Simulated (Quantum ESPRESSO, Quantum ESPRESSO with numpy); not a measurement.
# GaN (2H polytype, cell built by hand): band edges, effective masses and transport, part 6 of 7

Aim: where do the bands of GaN (2H polytype, cell built by hand) have their extrema, how heavy are electrons and holes, and what Seebeck coefficient follows?

Quantum ESPRESSO 7.5; DFT PBEsol, scalar-relativistic, plane waves, GBRV ultrasoft pseudopotentials.

So far, gap on the ground-state mesh (eV): step 2 (a first look on a coarse mesh) 1.82; step 3 (relaxing the structure) 1.91. The relaxed cell has a = 3.181, c = 5.183 Å (conventional setting).

## (7) Curvature at the band edges

Central differences along 13 directions give the curvature at each extremum. Two step lengths are used, which the caption names.

bands.in reads:

```
&CONTROL
  verbosity = 'high'
  calculation = 'bands'
  prefix      = 'x'
  outdir      = './tmp'
  pseudo_dir  = './pseudo'
/
&SYSTEM
  nbnd = 34
  ibrav       = 0
  nat         = 4
  ntyp        = 2
  ecutwfc     = 45.0
  ecutrho     = 270.0
  occupations = 'fixed'
/
&ELECTRONS
  diago_full_acc = .true.
  diago_thr_init = 1.0d-9
  conv_thr         = 1.0d-12
  mixing_beta      = 0.7
  electron_maxstep = 100
/
ATOMIC_SPECIES
 Ga     69.7230  Ga.upf
 N      14.0070  N.upf
CELL_PARAMETERS angstrom
     3.181046653    0.000000000    0.000000000
    -1.590523326    2.754867212    0.000000000
     0.000000000    0.000000000    5.183039764
ATOMIC_POSITIONS crystal
 Ga     0.333333333   0.666666667  -0.000796120
 Ga     0.666666667   0.333333333   0.499203880
 N      0.333333333   0.666666667   0.375796119
 N      0.666666667   0.333333333   0.875796120
K_POINTS crystal
 106
   0.000000000  0.000000000  0.000000000 1
   0.004050234 -0.002025117  0.000000000 1
   0.000000000  0.003507606  0.000000000 1
   0.000000000  0.000000000  0.006599251 1
   0.002863948  0.001048278  0.000000000 1
   0.002863948 -0.003912226  0.000000000 1
   0.002863948 -0.001431974  0.004666375 1
   0.002863948 -0.001431974 -0.004666375 1
      [... 98 more points cut here ...]
```

On the command line:

```
> OMP_NUM_THREADS=1 mpirun -n 4 pw.x -nk 4 -in bands.in > bands.out
```

The log of the run:

```text
[banner, memory and clock lines left out]
Program PWSCF v.7.5

     Atomic positions and unit cell read from directory:
     ./tmp/x.save/

     Message from routine setup:
     using ibrav=0 with symmetry is DISCOURAGED, use correct ibrav instead

     G-vector sticks info

     bravais-lattice index     =            0
     lattice parameter (alat)  =       6.0113  a.u.
     unit-cell volume          =     306.5151 (a.u.)^3
     number of atoms/cell      =            4
     number of atomic types    =            2
     number of electrons       =        48.00
     number of Kohn-Sham states=           34
     kinetic-energy cutoff     =      45.0000  Ry
     charge density cutoff     =     270.0000  Ry
     Exchange-correlation= SLA  PW   PSX  PSC
                           (   1   4  10   8   0   0   0)

     celldm(1)=   6.011307  celldm(2)=   0.000000  celldm(3)=   0.000000
     celldm(4)=   0.000000  celldm(5)=   0.000000  celldm(6)=   0.000000

     crystal axes: (cart. coord. in units of alat)
               a(1) = (   1.000000   0.000000   0.000000 )
               a(2) = (  -0.500000   0.866025   0.000000 )
               a(3) = (   0.000000   0.000000   1.629350 )

     reciprocal axes: (cart. coord. in units 2 pi/alat)
               b(1) = (  1.000000  0.577350 -0.000000 )
               b(2) = (  0.000000  1.154701  0.000000 )
               b(3) = (  0.000000 -0.000000  0.613742 )

     PseudoPot. # 1 for Ga read from file:
     ./pseudo/Ga.upf
     Pseudo is Ultrasoft + core correction, Zval = 19.0
     Using radial grid of  871 points,  6 beta functions with:
                l(1) =   0
                l(2) =   0
                l(3) =   1
                l(4) =   1
                l(5) =   2
                l(6) =   2
     Q(r) pseudized with  8 coefficients,  rinner =    1.250   1.250   1.250
                                                       1.250   1.250

     PseudoPot. # 2 for N  read from file:
     ./pseudo/N.upf
     Pseudo is Ultrasoft + core correction, Zval =  5.0
     Using radial grid of  729 points,  4 beta functions with:
                l(1) =   0
                l(2) =   0
                l(3) =   1
                l(4) =   1
     Q(r) pseudized with  8 coefficients,  rinner =    0.900   0.900   0.900

     atomic species   valence    mass     pseudopotential
     Ga               19.00    69.72300     Ga( 1.00)
     N                 5.00    14.00700     N ( 1.00)

     12 Sym. Ops. (no inversion) found ( 6 have fractional translation)

   Cartesian axes

     site n.     atom                  positions (alat units)
         1        Ga     tau(   1) = (  -0.0000000   0.5773503  -0.0012972  )
         2        Ga     tau(   2) = (   0.5000000   0.2886751   0.8133781  )
         3        N      tau(   3) = (  -0.0000000   0.5773503   0.6123036  )
         4        N      tau(   4) = (   0.5000000   0.2886751   1.4269788  )

   Crystallographic axes

     site n.     atom                  positions (cryst. coord.)
         1        Ga     tau(   1) = (  0.3333333  0.6666667 -0.0007961  )
         2        Ga     tau(   2) = (  0.6666667  0.3333333  0.4992039  )
         3        N      tau(   3) = (  0.3333333  0.6666667  0.3757961  )
         4        N      tau(   4) = (  0.6666667  0.3333333  0.8757961  )

     number of k points=   106
                       cart. coord. in units 2pi/alat
        k(    1) = (   0.0000000   0.0000000   0.0000000), wk =   0.0188679
        k(    2) = (   0.0040502  -0.0000000   0.0000000), wk =   0.0188679
        k(    3) = (   0.0000000   0.0040502   0.0000000), wk =   0.0188679
        k(    4) = (   0.0000000   0.0000000   0.0040502), wk =   0.0188679
        k(    5) = (   0.0028639   0.0028639   0.0000000), wk =   0.0188679
        k(    6) = (   0.0028639  -0.0028639   0.0000000), wk =   0.0188679
        [...]

                       cryst. coord.
        k(    1) = (   0.0000000   0.0000000   0.0000000), wk =   0.0188679
        k(    2) = (   0.0040502  -0.0020251   0.0000000), wk =   0.0188679
        k(    3) = (   0.0000000   0.0035076   0.0000000), wk =   0.0188679
        k(    4) = (   0.0000000   0.0000000   0.0065993), wk =   0.0188679
        k(    5) = (   0.0028639   0.0010483   0.0000000), wk =   0.0188679
        k(    6) = (   0.0028639  -0.0039122   0.0000000), wk =   0.0188679
        [...]

     Dense  grid:    22971 G-vectors     FFT dimensions: (  32,  32,  54)

     Smooth grid:    12467 G-vectors     FFT dimensions: (  25,  25,  48)

     Dynamical RAM for                 wfc:       0.81 MB

     Dynamical RAM for     wfc (w. buffer):       0.81 MB

     Dynamical RAM for           str. fact:       0.70 MB

     Dynamical RAM for           local pot:       0.00 MB

     Dynamical RAM for          nlocal pot:       1.24 MB

     Dynamical RAM for                qrad:       2.64 MB

     Dynamical RAM for          rho,v,vnew:       2.32 MB

     Dynamical RAM for           G-vectors:       1.41 MB

     Dynamical RAM for          h,s,v(r/c):       0.21 MB

     Dynamical RAM for          <psi|beta>:       0.03 MB

     Dynamical RAM for                 psi:       1.62 MB

     Dynamical RAM for                hpsi:       1.62 MB

     Dynamical RAM for                spsi:       1.62 MB

     Dynamical RAM for      wfcinit/wfcrot:       1.65 MB

     Dynamical RAM for           addusdens:      16.73 MB

     The potential is recalculated from file :
     ./tmp/x.save/charge-density

     Starting wfcs are   32 randomized atomic wfcs +    2 random wfcs

     Band Structure Calculation
     Davidson diagonalization with overlap

     Computing kpt #:     1  of    27 on this pool

     Computing kpt #:     2  of    27 on this pool

     Computing kpt #:     3  of    27 on this pool

     Computing kpt #:     4  of    27 on this pool

     Computing kpt #:     5  of    27 on this pool

     Computing kpt #:     6  of    27 on this pool

     Computing kpt #:     7  of    27 on this pool

     Computing kpt #:     8  of    27 on this pool

     Computing kpt #:     9  of    27 on this pool

     Computing kpt #:    10  of    27 on this pool

     Computing kpt #:    11  of    27 on this pool

     Computing kpt #:    12  of    27 on this pool

     Computing kpt #:    13  of    27 on this pool

     Computing kpt #:    14  of    27 on this pool

     Computing kpt #:    15  of    27 on this pool

     Computing kpt #:    16  of    27 on this pool

[...]
Computing kpt #:    20  of    27 on this pool

     Computing kpt #:    21  of    27 on this pool

     Computing kpt #:    22  of    27 on this pool

     Computing kpt #:    23  of    27 on this pool

     Computing kpt #:    24  of    27 on this pool

     Computing kpt #:    25  of    27 on this pool

     Computing kpt #:    26  of    27 on this pool

     Computing kpt #:    27  of    27 on this pool

     ethr =  1.00E-09,  avg # of iterations = 27.7

     End of band structure calculation

          k = 0.0000 0.0000 0.0000 (  1545 PWs)   bands (ev):

   -81.6659 -81.6646 -81.6633 -81.6633 -81.6626 -81.6626  -5.1854  -4.2127
    -2.5751  -2.5604  -2.5604  -2.4973  -2.4973  -2.2959  -2.2959  -2.1944
    -2.1944  -0.9509   3.6713   9.7897   9.7897  10.7958  10.8406  10.8406
    12.7459  15.0603  19.9601  20.6747  20.6747  21.5008  22.5094  22.5094
    25.2543  26.3917

          k = 0.0041-0.0000 0.0000 (  1545 PWs)   bands (ev):

   -81.6659 -81.6646 -81.6633 -81.6633 -81.6626 -81.6626  -5.1853  -4.2127
    -2.5751  -2.5604  -2.5604  -2.4973  -2.4973  -2.2959  -2.2959  -2.1944
    -2.1944  -0.9508   3.6715   9.7887   9.7894  10.7956  10.8392  10.8405
    12.7473  15.0612  19.9598  20.6734  20.6750  21.5011  22.5085  22.5097
    25.2531  26.3906

          k = 0.0000 0.0041 0.0000 (  1545 PWs)   bands (ev):

   -81.6659 -81.6646 -81.6633 -81.6633 -81.6626 -81.6626  -5.1853  -4.2127
    -2.5751  -2.5604  -2.5604  -2.4973  -2.4973  -2.2959  -2.2959  -2.1944
    -2.1944  -0.9508   3.6715   9.7887   9.7894  10.7956  10.8392  10.8405
    12.7473  15.0612  19.9598  20.6734  20.6750  21.5011  22.5085  22.5097
    25.2531  26.3906

          k = 0.0000 0.0000 0.0041 (  1545 PWs)   bands (ev):

   -81.6659 -81.6646 -81.6633 -81.6633 -81.6626 -81.6626  -5.1853  -4.2128
    -2.5751  -2.5604  -2.5604  -2.4973  -2.4973  -2.2959  -2.2959  -2.1944
    -2.1944  -0.9514   3.6722   9.7898   9.7898  10.7940  10.8405  10.8405
    12.7475  15.0604  19.9598  20.6747  20.6747  21.4996  22.5089  22.5089
    25.2548  26.3923

     [... levels at further points cut ...]
          k = 0.0088-0.0088-0.0088 (  1547 PWs)   bands (ev):

   -81.6659 -81.6646 -81.6634 -81.6633 -81.6627 -81.6626  -5.1836  -4.2127
    -2.5749  -2.5602  -2.5600  -2.4973  -2.4971  -2.2959  -2.2959  -2.1946
    -2.1944  -0.9526   3.6772   9.7807   9.7876  10.7843  10.8285  10.8390
    12.7660  15.0690  19.9562  20.6634  20.6781  21.4975  22.4997  22.5100
    25.2459  26.3842

     XML data file, pseudopotentials, collected wavefunctions
```

The job ended after 15 s (4 MPI ranks of Intel Xeon at 2.70GHz, shared host; peak memory 0.09 GiB; 57 s of CPU time).

This step gave:

```yaml
gap: 1.905 eV
least_direct_gap_at_the_extrema: 1.905 eV
```

Principal masses from central differences at 0.008 and 0.03 1/Å; none where several bands meet, where no mass tensor could be fitted or where the gap at the point is too small for a parabola; 0.04 and 0.08 1/Å away from Γ, extrapolated to zero step, since the plane-wave count jumps with k. Band extrema:

| band | point | k1 | k2 | k3 | valleys in the zone | degeneracy | E - E_VBM (eV) | direct gap there (eV) | m1 (m_e) | m2 (m_e) | m3 (m_e) | DOS mass of one valley (m_e) | conductivity mass (m_e) | non-parabolicity (1/eV) |
| --- | --- | --- | --- | --- | --- | --- | --- | --- | --- | --- | --- | --- | --- | --- |
| conduction | Γ | 0 | 0 | 0 | 1 | 1 | 1.905 | 1.905 | 0.158 | 0.175 | 0.175 | 0.169 | 0.169 | - |
| valence | Γ | 0 | 0 | 0 | 1 | 2 | 0 | 1.905 | - | - | - | - | - | - |

Cartesian directions of the cell. Directional masses, by row:

| band | point | branch from the edge | offset from the edge (eV) | m along 100 (m_e) | m along 010 (m_e) | m along 001 (m_e) | m along 110 (m_e) | m along 101 (m_e) | m along 011 (m_e) | m along 111 (m_e) |
| --- | --- | --- | --- | --- | --- | --- | --- | --- | --- | --- |
| conduction | Γ | 1 | 0 | 0.175 | 0.175 | 0.158 | 0.175 | 0.166 | 0.166 | 0.169 |
| valence | Γ | 1 | 0 | 2.17 | 2.19 | 2.06 | 2.18 | 2.12 | 2.12 | 2.14 |
| valence | Γ | 2 | 0 | 0.17 | 0.17 | 2.06 | 0.17 | 0.317 | 0.317 | 0.246 |
| valence | Γ | 3 | 0.0448 | 1.2 | 1.19 | 0.14 | 1.19 | 0.252 | 0.252 | 0.346 |

Band alignment, in eV, zero at the valence-band maximum:

|  | energy (eV) |
| --- | --- |
| conduction Γ | 1.91 |
| valence Γ | 0.00 |
| valence Γ | 0.00 |
| valence Γ | -0.04 |

The refined gap is 1.905 eV, within a few meV of the value on the ground-state mesh.

## (8) Transport from the interpolated bands

The bands are interpolated by star functions and summed on a fine mesh. With rigid bands and one relaxation time τ, the Seebeck coefficient is free of τ and the conductivities scale with it.

This step: DFT PBEsol, scalar-relativistic, plane waves, GBRV ultrasoft pseudopotentials (Quantum ESPRESSO with numpy post-processing).

Numbers from this step:

```
hole density-of-states mass at 300 K     : 2.52 m_e, all valleys
electron density-of-states mass at 300 K : 0.18 m_e, all valleys; rough where light
gap used                                 : 1.905 eV
```

[end of part 6 of 7]

[Launcher and loader lines and one remark on files are left out of these logs.]

[Logs are printed without paths, hosts, clocks, repeated set-up lines and the standing remarks that a program may print on its own settings, such as how far it seeks lower states.]

[Hosts, paths, dates, database ids (printed as entryN), source tags and the programs' standing remarks are cut or masked in the printed files.]
